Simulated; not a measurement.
```xyz
13
Lattice="5.543 0.000 0.000 2.771 4.800 0.000 0.000 0.000 26.731" Properties=species:S:1:pos:R:3 subject="Simulated STM of Hf(0001)-(√3×√3)R30°-Cl, fcc site" method="plane-wave DFT, LDA, built-in PAW; Tersoff-Hamann images (and 4 further levels or steps)" program="unnamed code" settings_of_one_run="cutoff 420 eV, 12×12×1 k-mesh, Fermi-Dirac occupations, smearing width 0.05 eV, surface Hf(0001)-(√3×√3)R30°-Cl, fcc site, biases (-0.1, -0.5, -1, 0.1, 0.5, 1) V, heights (2.5, 4) Å" cost="6 runs, 15 min in all on 4 threads of Arm Neoverse V2, shared host (the runs of this entry)" notes="This run has no spin polarisation although its electron count is odd. The program’s warnings: xc potential rough in thin density. Windows of 0.1 eV or less hold few states of the mesh, so their images are sensitive to sampling. The in-plane cell was held at the value typed in, not relaxed. Spin-orbit coupling is left out, which matters for the bands of elements this heavy." work_function="4.15 eV" filled_states_sample_bias_minus_0p1_v_setpoint_the_mean_density_at_2p5_a="corrugation 0.70 Å, highest 1.8 Å off the nearest upper atom (Hf)" filled_states_sample_bias_minus_0p1_v_setpoint_the_mean_density_at_4_a="corrugation 0.90 Å, highest 1.8 Å off the nearest upper atom (Hf)" filled_states_sample_bias_minus_0p5_v_setpoint_the_mean_density_at_2p5_a="corrugation 0.64 Å, highest 1.8 Å off the nearest upper atom (Hf)" filled_states_sample_bias_minus_0p5_v_setpoint_the_mean_density_at_4_a="corrugation 0.76 Å, highest 1.8 Å off the nearest upper atom (Hf)" filled_states_sample_bias_minus_1_v_setpoint_the_mean_density_at_2p5_a="corrugation 0.46 Å, highest 1.8 Å off the nearest upper atom (Hf)" filled_states_sample_bias_minus_1_v_setpoint_the_mean_density_at_4_a="corrugation 0.51 Å, highest 1.8 Å off the nearest upper atom (Hf)" empty_states_sample_bias_plus_0p1_v_setpoint_the_mean_density_at_2p5_a="corrugation 0.61 Å, highest 1.8 Å off the nearest upper atom (Hf)" empty_states_sample_bias_plus_0p1_v_setpoint_the_mean_density_at_4_a="corrugation 0.42 Å, highest 1.8 Å off the nearest upper atom (Hf)" empty_states_sample_bias_plus_0p5_v_setpoint_the_mean_density_at_2p5_a="corrugation 0.59 Å, highest 1.8 Å off the nearest upper atom (Hf)" empty_states_sample_bias_plus_0p5_v_setpoint_the_mean_density_at_4_a="corrugation 0.52 Å, highest 1.8 Å off the nearest upper atom (Hf)" empty_states_sample_bias_plus_1_v_setpoint_the_mean_density_at_2p5_a="corrugation 0.51 Å, highest 1.8 Å off the nearest upper atom (Hf)" empty_states_sample_bias_plus_1_v_setpoint_the_mean_density_at_4_a="corrugation 0.46 Å, highest 1.8 Å off the nearest upper atom (Hf)"
Hf    0.924    1.600    8.500
Hf    3.695    3.200    8.500
Hf    3.695    0.000    8.500
Hf    0.000    0.000   11.031
Hf    2.771    1.600   11.031
Hf    5.543    3.200   11.031
Hf    0.937    1.577   13.535
Hf    3.708    3.223   13.535
Hf    3.669    0.000   13.535
Hf   -0.072    0.000   15.840
Hf    2.807    1.662   15.840
Hf    5.578    3.138   15.840
Cl    4.619    4.800   17.542
```

[Logs are printed without paths, hosts, clocks, repeated set-up lines and the standing remarks that a program may print on its own settings, such as how far it seeks lower states.]

[Hosts, paths, dates, database ids (printed as entryN), source tags and the programs' standing remarks are cut or masked in the printed files.]
